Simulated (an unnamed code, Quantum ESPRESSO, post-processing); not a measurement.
# Thickness dependence of honeycomb GaP, part 5 of 7

What does each added layer of honeycomb GaP bring in screening, and what does it do to the gap?

Quantum ESPRESSO 7.5; plane-wave DFT, LDA, GBRV ultrasoft pseudopotentials; geometry by the unnamed code with PAW datasets.

So far. Step 7 (Band structure, 1 layer: no field): Along this path the valence top lies at K and the conduction bottom at Γ. Step 13 (Electrostatic potential, 2 layers): The slope in the vacuum is 0.100 eV/Å for an applied 0.10 V/Å, as it should be.

**14. Bands along a path, 2 layers: no field**

Contents of n2.f0.bands.in:

```
&control
  prefix = 'n2.f0.bands'
  outdir = './out'
  pseudo_dir = './pseudo'
  calculation = 'bands'
  tefield = .true.
  dipfield = .true.
/
&system
  ibrav = 0
  nat = 4
  ntyp = 2
  ecutwfc = 40
  ecutrho = 200
  occupations = 'smearing'
  smearing = 'fd'
  degauss = 0.004
  edir = 3
  emaxpos = 0.97
  eopreg = 0.04
  eamp = 0.0
  nbnd = 28
/
&electrons
  conv_thr = 1e-07
  mixing_beta = 0.4
  electron_maxstep = 120
  mixing_mode = 'local-TF'
/
ATOMIC_SPECIES
  P   30.9738  p_lda_v1.5.uspp.F.UPF
  Ga  69.7230  ga_lda_v1.4.uspp.F.UPF
CELL_PARAMETERS angstrom
  3.87003834685273 0.00000000000000 0.00000000000000
  -1.93501917342637 3.35155152199440 -0.00000000000000
  0.00000000000000 0.00000000000000 21.10000000000000
ATOMIC_POSITIONS crystal
  P   0.666666666667 0.333333333333 0.419095247825
  Ga  0.333333333333 0.666666666667 0.453290890245
  P   0.333333333333 0.666666666667 0.580908449168
  Ga  0.666666666667 0.333333333333 0.546705412763
K_POINTS crystal_b
4
  0.0000000000 0.0000000000 0.0000000000 12
  0.5000000000 0.0000000000 0.0000000000 12
  0.3333333333 0.3333333333 0.0000000000 12
  0.0000000000 0.0000000000 0.0000000000 1
```

The run is started by

```console
$ cp -r out/n2.f0.save out/n2.f0.bands.save
$ cp out/n2.f0.xml out/n2.f0.bands.xml
$ OMP_NUM_THREADS=1 mpirun -n 2 pw.x -nk 2 -in n2.f0.bands.in > n2.f0.bands.out
```

What it wrote:

```text
[banner, memory and clock lines left out]
Program PWSCF v.7.5 starts

          URL

     Presently no symmetry can be used with electric field

     Atomic positions and unit cell read from directory:
     ./out/n2.f0.bands.save/

     G-vector sticks info

     bravais-lattice index     =            0
     lattice parameter (alat)  =       7.3133  a.u.
     unit-cell volume          =    1846.8866 (a.u.)^3
     number of atoms/cell      =            4
     number of atomic types    =            2
     number of electrons       =        48.00
     number of Kohn-Sham states=           28
     kinetic-energy cutoff     =      40.0000  Ry
     charge density cutoff     =     200.0000  Ry
     Exchange-correlation=  SLA  PZ   NOGX NOGC
                           (   1   1   0   0   0   0   0)

     celldm(1)=   7.313313  celldm(2)=   0.000000  celldm(3)=   0.000000
     celldm(4)=   0.000000  celldm(5)=   0.000000  celldm(6)=   0.000000

     crystal axes: (cart. coord. in units of alat)
               a(1) = (   1.000000   0.000000   0.000000 )
               a(2) = (  -0.500000   0.866025  -0.000000 )
               a(3) = (   0.000000   0.000000   5.452142 )

     reciprocal axes: (cart. coord. in units 2 pi/alat)
               b(1) = (  1.000000  0.577350 -0.000000 )
               b(2) = (  0.000000  1.154701  0.000000 )
               b(3) = ( -0.000000  0.000000  0.183414 )

     PseudoPot. # 1 for P  read from file:
     ./pseudo/p_lda_v1.5.uspp.F.UPF
     Pseudo is Ultrasoft + core correction, Zval =  5.0
     Generated by new atomic code, or converted to UPF format
     Using radial grid of  903 points,  6 beta functions with:
                l(1) =   0
                l(2) =   0
                l(3) =   1
                l(4) =   1
                l(5) =   2
                l(6) =   2
     Q(r) pseudized with  8 coefficients,  rinner =    1.300   1.300   1.300
                                                       1.300   1.300

     PseudoPot. # 2 for Ga read from file:
     ./pseudo/ga_lda_v1.4.uspp.F.UPF
     Pseudo is Ultrasoft + core correction, Zval = 19.0
     Generated by new atomic code, or converted to UPF format
     Using radial grid of  871 points,  6 beta functions with:
                l(1) =   0
                l(2) =   0
                l(3) =   1
                l(4) =   1
                l(5) =   2
                l(6) =   2
     Q(r) pseudized with  8 coefficients,  rinner =    1.250   1.250   1.250
                                                       1.250   1.250

     atomic species   valence    mass     pseudopotential
     P                 5.00    30.97380     P ( 1.00)
     Ga               19.00    69.72300     Ga( 1.00)

     No symmetry found

   Cartesian axes

     site n.     atom                  positions (alat units)
         1        P      tau(   1) = (   0.5000000   0.2886751   2.2849670  )
         2        Ga     tau(   2) = (  -0.0000000   0.5773503   2.4714065  )
         3        P      tau(   3) = (  -0.0000000   0.5773503   3.1671956  )
         4        Ga     tau(   4) = (   0.5000000   0.2886751   2.9807157  )

     number of k points=    37  Fermi-Dirac smearing, width (Ry)=  0.0040
                       cart. coord. in units 2pi/alat
        k(    1) = (   0.0000000   0.0000000   0.0000000), wk =   0.0540541
        k(    2) = (   0.0416667   0.0240563   0.0000000), wk =   0.0540541
        k(    3) = (   0.0833333   0.0481125   0.0000000), wk =   0.0540541
        k(    4) = (   0.1250000   0.0721688   0.0000000), wk =   0.0540541
        k(    5) = (   0.1666667   0.0962250   0.0000000), wk =   0.0540541
        k(    6) = (   0.2083333   0.1202813   0.0000000), wk =   0.0540541
        k(    7) = (   0.2500000   0.1443376   0.0000000), wk =   0.0540541
        k(    8) = (   0.2916667   0.1683938   0.0000000), wk =   0.0540541
        k(    9) = (   0.3333333   0.1924501   0.0000000), wk =   0.0540541
        k(   10) = (   0.3750000   0.2165064   0.0000000), wk =   0.0540541
        k(   11) = (   0.4166667   0.2405626   0.0000000), wk =   0.0540541
        k(   12) = (   0.4583333   0.2646189   0.0000000), wk =   0.0540541
        k(   13) = (   0.5000000   0.2886751   0.0000000), wk =   0.0540541
        k(   14) = (   0.4861111   0.3127314   0.0000000), wk =   0.0540541
        k(   15) = (   0.4722222   0.3367877   0.0000000), wk =   0.0540541
        k(   16) = (   0.4583333   0.3608439   0.0000000), wk =   0.0540541
        k(   17) = (   0.4444444   0.3849002   0.0000000), wk =   0.0540541
        k(   18) = (   0.4305556   0.4089564   0.0000000), wk =   0.0540541
        k(   19) = (   0.4166667   0.4330127   0.0000000), wk =   0.0540541
        k(   20) = (   0.4027778   0.4570690   0.0000000), wk =   0.0540541
        k(   21) = (   0.3888889   0.4811252   0.0000000), wk =   0.0540541
        k(   22) = (   0.3750000   0.5051815   0.0000000), wk =   0.0540541
        k(   23) = (   0.3611111   0.5292377   0.0000000), wk =   0.0540541
        k(   24) = (   0.3472222   0.5532940   0.0000000), wk =   0.0540541
        k(   25) = (   0.3333333   0.5773503   0.0000000), wk =   0.0540541
        k(   26) = (   0.3055556   0.5292377   0.0000000), wk =   0.0540541
        k(   27) = (   0.2777778   0.4811252   0.0000000), wk =   0.0540541
        k(   28) = (   0.2500000   0.4330127   0.0000000), wk =   0.0540541
        k(   29) = (   0.2222222   0.3849002   0.0000000), wk =   0.0540541
        k(   30) = (   0.1944444   0.3367877   0.0000000), wk =   0.0540541
        k(   31) = (   0.1666667   0.2886751   0.0000000), wk =   0.0540541
        k(   32) = (   0.1388889   0.2405626   0.0000000), wk =   0.0540541
        k(   33) = (   0.1111111   0.1924501   0.0000000), wk =   0.0540541
        k(   34) = (   0.0833333   0.1443376   0.0000000), wk =   0.0540541
        k(   35) = (   0.0555556   0.0962250   0.0000000), wk =   0.0540541
        k(   36) = (   0.0277778   0.0481125   0.0000000), wk =   0.0540541
        k(   37) = (   0.0000000   0.0000000   0.0000000), wk =   0.0540541

     Dense  grid:    88463 G-vectors     FFT dimensions: (  36,  36, 180)

     Smooth grid:    63131 G-vectors     FFT dimensions: (  30,  30, 162)

     The potential is recalculated from file :
     ./out/n2.f0.bands.save/charge-density

     negative rho (up, down):  4.980E-04 0.000E+00

     Adding external electric field

     Computed dipole along edir(3) :
        Dipole               -0.0000 Ry au,         -0.0001 Debye
        Dipole field         -0.0000 Ry au,

        Potential amp.        0.0000 Ry
        Total length         38.2783 bohr

     Starting wfcs are   32 randomized atomic wfcs

[...]
-16.5413 -16.5303 -16.5003 -16.4923 -16.4711 -16.4499 -16.4476 -16.3654
   -12.0773 -11.2490  -8.6142  -7.8015  -4.4426  -4.3322  -3.1578  -2.8296
    -0.7855   0.7868   0.8901   1.9528

          k = 0.4861 0.3127 0.0000 (  7888 PWs)   bands (ev):

   -95.6549 -95.6544 -95.6272 -95.6267 -95.6263 -95.6263 -16.6844 -16.5935
   -16.5418 -16.5297 -16.4999 -16.4927 -16.4713 -16.4497 -16.4475 -16.3657
   -12.0714 -11.2469  -8.6101  -7.8018  -4.4939  -4.3279  -3.1936  -2.8311
    -0.7177   0.7944   0.9343   1.9660

          k = 0.4722 0.3368 0.0000 (  7882 PWs)   bands (ev):

   -95.6549 -95.6544 -95.6272 -95.6267 -95.6263 -95.6262 -16.6827 -16.5948
   -16.5432 -16.5281 -16.4990 -16.4938 -16.4717 -16.4493 -16.4470 -16.3665
   -12.0539 -11.2407  -8.5978  -7.8028  -4.6359  -4.3157  -3.2938  -2.8363
    -0.5265   0.8182   1.0548   2.0108

          k = 0.4583 0.3608 0.0000 (  7900 PWs)   bands (ev):

   -95.6549 -95.6544 -95.6272 -95.6267 -95.6263 -95.6263 -16.6800 -16.5969
   -16.5449 -16.5259 -16.4975 -16.4956 -16.4725 -16.4486 -16.4462 -16.3678
   -12.0250 -11.2312  -8.5778  -7.8054  -4.8415  -4.2982  -3.4389  -2.8461
    -0.2416   0.8609   1.2169   2.1048

          k = 0.4444 0.3849 0.0000 (  7882 PWs)   bands (ev):

   -95.6549 -95.6544 -95.6272 -95.6267 -95.6263 -95.6262 -16.6763 -16.5997
   -16.5468 -16.5234 -16.4979 -16.4955 -16.4736 -16.4478 -16.4452 -16.3696
   -11.9848 -11.2196  -8.5505  -7.8110  -5.0820  -4.2823  -3.6023  -2.8621
     0.0992   0.9314   1.3707   2.2770

          k = 0.4306 0.4090 0.0000 (  7896 PWs)   bands (ev):

   -95.6549 -95.6544 -95.6272 -95.6267 -95.6264 -95.6262 -16.6717 -16.6031
   -16.5488 -16.5207 -16.5005 -16.4933 -16.4751 -16.4468 -16.4439 -16.3717
   -11.9339 -11.2076  -8.5168  -7.8213  -5.3343  -4.2846  -3.7490  -2.8857
     0.4437   1.0564   1.4786   2.5452

          k = 0.4167 0.4330 0.0000 (  7856 PWs)   bands (ev):

   -95.6548 -95.6544 -95.6271 -95.6267 -95.6263 -95.6261 -16.6665 -16.6070
   -16.5507 -16.5178 -16.5032 -16.4910 -16.4769 -16.4458 -16.4424 -16.3740
   -11.8729 -11.1977  -8.4776  -7.8385  -5.5810  -4.3344  -3.8347  -2.9184
     0.7103   1.2909   1.5380   2.8821

          k = 0.4028 0.4571 0.0000 (  7848 PWs)   bands (ev):

   -95.6548 -95.6543 -95.6270 -95.6267 -95.6263 -95.6262 -16.6607 -16.6112
   -16.5527 -16.5149 -16.5057 -16.4888 -16.4790 -16.4447 -16.4409 -16.3765
   -11.8027 -11.1929  -8.4340  -7.8650  -5.8088  -4.4388  -3.8403  -2.9621
     0.8731   1.5621   1.6166   2.7436

          k = 0.3889 0.4811 0.0000 (  7850 PWs)   bands (ev):

   -95.6548 -95.6543 -95.6270 -95.6267 -95.6263 -95.6261 -16.6547 -16.6156
   -16.5545 -16.5125 -16.5074 -16.4873 -16.4810 -16.4436 -16.4395 -16.3789
   -11.7244 -11.1966  -8.3869  -7.9028  -6.0072  -4.5630  -3.7916  -3.0184
     0.9887   1.5605   1.8696   2.7826

          k = 0.3750 0.5052 0.0000 (  7842 PWs)   bands (ev):

   -95.6548 -95.6544 -95.6269 -95.6267 -95.6263 -95.6261 -16.6487 -16.6201
   -16.5561 -16.5121 -16.5065 -16.4874 -16.4820 -16.4425 -16.4384 -16.3810
   -11.6397 -11.2128  -8.3370  -7.9528  -6.1677  -4.6758  -3.7132  -3.0887
     1.0903   1.5380   1.9237   3.0845

          k = 0.3611 0.5292 0.0000 (  7842 PWs)   bands (ev):

   -95.6548 -95.6544 -95.6269 -95.6267 -95.6263 -95.6261 -16.6429 -16.6246
   -16.5574 -16.5130 -16.5036 -16.4896 -16.4816 -16.4413 -16.4378 -16.3827
   -11.5508 -11.2455  -8.2836  -8.0144  -6.2844  -4.7619  -3.6168  -3.1741
     1.1871   1.4966   1.8799   3.5234

          k = 0.3472 0.5533 0.0000 (  7842 PWs)   bands (ev):

   -95.6547 -95.6543 -95.6269 -95.6267 -95.6263 -95.6261 -16.6377 -16.6290
   -16.5583 -16.5138 -16.5001 -16.4928 -16.4810 -16.4401 -16.4378 -16.3837
   -11.4603 -11.2978  -8.2251  -8.0847  -6.3541  -4.8145  -3.5078  -3.2746
     1.2796   1.4380   1.8322   3.9646

          k = 0.3333 0.5774 0.0000 (  7860 PWs)   bands (ev):

   -95.6548 -95.6544 -95.6269 -95.6267 -95.6264 -95.6262 -16.6333 -16.6330
   -16.5587 -16.5141 -16.4965 -16.4964 -16.4807 -16.4388 -16.4388 -16.3841
   -11.3724 -11.3719  -8.1583  -8.1578  -6.3768  -4.8319  -3.3898  -3.3896
     1.3645   1.3647   1.8131   4.2710

          k = 0.3056 0.5292 0.0000 (  7853 PWs)   bands (ev):

   -95.6548 -95.6544 -95.6269 -95.6267 -95.6263 -95.6261 -16.6408 -16.6268
   -16.5573 -16.5131 -16.5042 -16.4887 -16.4818 -16.4434 -16.4357 -16.3828
   -11.5868 -11.2221  -8.2815  -7.9835  -6.2949  -4.7669  -3.6561  -3.1364
     1.1871   1.5050   1.8897   3.8371

          k = 0.2778 0.4811 0.0000 (  7867 PWs)   bands (ev):

   -95.6548 -95.6544 -95.6270 -95.6267 -95.6263 -95.6262 -16.6471 -16.6237
   -16.5535 -16.5121 -16.5106 -16.4849 -16.4807 -16.4512 -16.4319 -16.3798
   -11.8743 -11.1453  -8.3097  -7.7376  -6.0783  -4.5892  -3.9525  -2.8785
     0.9995   1.6453   2.0572   3.3706

          k = 0.2500 0.4330 0.0000 (  7873 PWs)   bands (ev):

   -95.6549 -95.6544 -95.6270 -95.6268 -95.6263 -95.6262 -16.6519 -16.6219
   -16.5488 -16.5196 -16.5075 -16.4900 -16.4726 -16.4612 -16.4271 -16.3763
   -12.2045 -11.1752  -8.1812  -7.4205  -5.7675  -4.3264  -4.2497  -2.6417
     0.8411   1.8215   2.2059   2.9348

          k = 0.2222 0.3849 0.0000 (  7899 PWs)   bands (ev):

   -95.6549 -95.6543 -95.6271 -95.6269 -95.6264 -95.6263 -16.6553 -16.6200
   -16.5447 -16.5266 -16.5044 -16.4972 -16.4719 -16.4650 -16.4213 -16.3732
   -12.5479 -11.3050  -7.8828  -7.0541  -5.3962  -4.5085  -4.0032  -2.4551
     0.7421   2.0083   2.2490   2.5542

          k = 0.1944 0.3368 0.0000 (  7909 PWs)   bands (ev):

   -95.6550 -95.6543 -95.6271 -95.6269 -95.6264 -95.6263 -16.6575 -16.6169
   -16.5422 -16.5332 -16.5066 -16.5012 -16.4813 -16.4583 -16.4146 -16.3708
   -12.8814 -11.4965  -7.4404  -6.6873  -5.0115  -4.6510  -3.6417  -2.3416
     0.7028   2.0941   2.2203   2.2544

          k = 0.1667 0.2887 0.0000 (  7911 PWs)   bands (ev):

   -95.6550 -95.6542 -95.6271 -95.6270 -95.6264 -95.6263 -16.6590 -16.6122
   -16.5415 -16.5400 -16.5180 -16.4981 -16.4878 -16.4534 -16.4069 -16.3691
   -13.1892 -11.7102  -6.8871  -6.4124  -4.7702  -4.4486  -3.2635  -2.3045
     0.6699   1.9889   2.0765   2.2175

          k = 0.1389 0.2406 0.0000 (  7923 PWs)   bands (ev):

   -95.6551 -95.6542 -95.6272 -95.6270 -95.6264 -95.6264 -16.6601 -16.6062
   -16.5483 -16.5427 -16.5290 -16.4951 -16.4913 -16.4508 -16.3983 -16.3682
   -13.4610 -11.9180  -6.3166  -6.2485  -4.4740  -4.0377  -2.8925  -2.3257
     0.5544   1.8847   2.0584   2.1006

          k = 0.1111 0.1925 0.0000 (  7901 PWs)   bands (ev):

   -95.6551 -95.6542 -95.6272 -95.6270 -95.6264 -95.6263 -16.6614 -16.5992
   -16.5580 -16.5450 -16.5377 -16.4926 -16.4924 -16.4504 -16.3894 -16.3679
   -13.6899 -12.1029  -6.3595  -5.5438  -3.9883  -3.6263  -2.5582  -2.3735
     0.3084   1.7908   1.9326   2.1757

          k = 0.0833 0.1443 0.0000 (  7889 PWs)   bands (ev):

   -95.6550 -95.6540 -95.6272 -95.6270 -95.6264 -95.6263 -16.6630 -16.5921
   -16.5672 -16.5477 -16.5442 -16.4918 -16.4907 -16.4516 -16.3811 -16.3678
   -13.8713 -12.2542  -6.4491  -4.7908  -3.4438  -3.2178  -2.4559  -2.2528
    -0.0738   1.5036   1.9430   2.3298

          k = 0.0556 0.0962 0.0000 (  7929 PWs)   bands (ev):

   -95.6551 -95.6541 -95.6273 -95.6271 -95.6265 -95.6264 -16.6648 -16.5859
   -16.5743 -16.5504 -16.5490 -16.4906 -16.4896 -16.4534 -16.3743 -16.3680
   -14.0026 -12.3659  -6.5334  -4.0140  -3.0910  -2.6711  -2.5058  -2.0453
    -0.5931   1.0799   2.0426   2.2058

          k = 0.0278 0.0481 0.0000 (  7961 PWs)   bands (ev):

   -95.6552 -95.6541 -95.6273 -95.6273 -95.6265 -95.6265 -16.6664 -16.5814
   -16.5785 -16.5523 -16.5520 -16.4894 -16.4891 -16.4549 -16.3699 -16.3682
   -14.0819 -12.4341  -6.5901  -3.2734  -2.9137  -2.5416  -2.1264  -1.9170
    -1.1954   0.6279   2.0615   2.2321

          k = 0.0000 0.0000 0.0000 (  7983 PWs)   bands (ev):

   -95.6552 -95.6541 -95.6274 -95.6274 -95.6265 -95.6265 -16.6670 -16.5798
   -16.5798 -16.5530 -16.5530 -16.4890 -16.4890 -16.4554 -16.3683 -16.3683
   -14.1085 -12.4571  -6.6098  -2.8563  -2.8563  -2.5542  -1.8747  -1.8747
    -1.5707   0.4032   2.0413   2.2827

     XML data file, pseudopotentials, collected wavefunctions

```

Hardware: 2 MPI ranks of Arm Neoverse V1, shared host.

This step gave:

| Item | Value |
| --- | --- |
| dipole along the normal | -2.08e-5 e·Å |
| valence top, on the run's zero | -1.875 eV |
| conduction bottom, on the run's zero | -1.571 eV |
| gap by band count | 0.3040 eV |

Band numbers count within the set of bands kept for display. Electronic bands along the path, in eV, zero at the highest filled level of the SCF mesh; v1 is the highest filled band, c1 the lowest empty one:

```csv
point,v4,v3,v2,v1,c1,c2,c3,c4
Γ,-0.98,-0.68,0.00,0.00,0.30,2.28,3.92,4.16
halfway,-2.72,-1.92,-0.74,-0.46,1.64,2.86,3.89,4.37
M,-2.57,-2.46,-1.28,-0.95,1.09,2.66,2.76,3.83
halfway,-3.71,-2.46,-1.96,-1.04,2.58,3.17,3.41,4.76
K,-4.50,-2.96,-1.52,-1.51,3.24,3.24,3.69,6.15
halfway,-2.90,-2.57,-1.39,-0.43,2.54,3.86,3.95,4.09
Γ,-0.98,-0.68,0.00,0.00,0.30,2.28,3.92,4.16
```

The electronic bands as a text plot (rows in eV, shown from -6.7 to 3.8 only):

```
    3.6 |           ++++     +     +++++++++++++      ++++++
    3.2 |    +++++      +++     ++++  ++++++              ++++
    2.7 |   +     ++++     +++++++++++      ++++++++++
    2.3 |+++          +++++       +                   ++++    +++
    1.8 |      +++++            ++                        ++
    1.4 |    ++     +++++      +                            ++
    1.0 |   +            ++++++
    0.5 | ++                                                  ++
    0.1 |+***                                                 **+
   -0.4 | ** ***********                          **************
   -0.8 |******   ****  ***********         ******      *********
   -1.2 | *****       **********   ****** **        ****  ******
   -1.7 |      ***              ***   ******      **    ****
   -2.1 |   *    *******           ***      **  **    ****  **
   -2.6 |    **   **    **************      ************
   -3.0 |           *****       **    ******      ****    **
   -3.4 |      **                 *             **
   -3.9 |        *                 **         **        **
   -4.3 |      *****                 *********      ******
   -4.8 |******   ******                          **      *******
   -5.2 |           **  *                       **  **
   -5.6 |             ** ****                 **  **
   -6.1 |               *    *****************  **
   -6.5 |                **************** ******
         Γ                   M           K                      Γ
```

Along this path the valence top lies at Γ and the conduction bottom at Γ.

**15. Polarisability from the dipole between 0 and 0.1 V/A, 2 layers**

Numbers from this step:

- polarisability a cell: 5.906 Å³
- sheet polarisability 4πα/A: 5.722 Å

The change of the potential energy, second field less first by z:

```csv
z (Å),"change of the potential energy, second field less first (eV)"
0.0,-0.384
0.5,-0.718
1.0,-0.668
1.5,-0.618
2.0,-0.568
2.5,-0.518
3.0,-0.468
3.5,-0.418
4.0,-0.368
4.5,-0.318
5.0,-0.268
5.5,-0.218
6.0,-0.169
6.5,-0.121
7.0,-0.0770
7.5,-0.0403
8.0,-0.0172
8.5,-0.00829
9.0,-0.00556
9.5,-0.00439
10.0,-0.00362
10.5,-4.1e-4
11.0,0.00321
11.5,0.00432
12.0,0.00529
12.5,0.00765
13.0,0.0147
13.5,0.0352
14.0,0.0700
14.5,0.114
15.0,0.161
15.5,0.210
16.0,0.260
16.5,0.310
17.0,0.360
17.5,0.410
18.0,0.460
18.5,0.510
19.0,0.560
19.5,0.610
20.0,0.660
20.5,0.635
```

(Part 5 of 7 ends here.)

[Logs are printed without paths, hosts, clocks, repeated set-up lines and the standing remarks that a program may print on its own settings, such as how far it seeks lower states.]

[Hosts, paths, dates, database ids (printed as entryN), source tags and the programs' standing remarks are cut or masked in the printed files.]

[Maps of the electrostatic potential energy from the unnamed code leave out the sawtooth potential of an applied field or a dipole correction, so their vacuum need not be flat; planar profiles and work functions include it.]
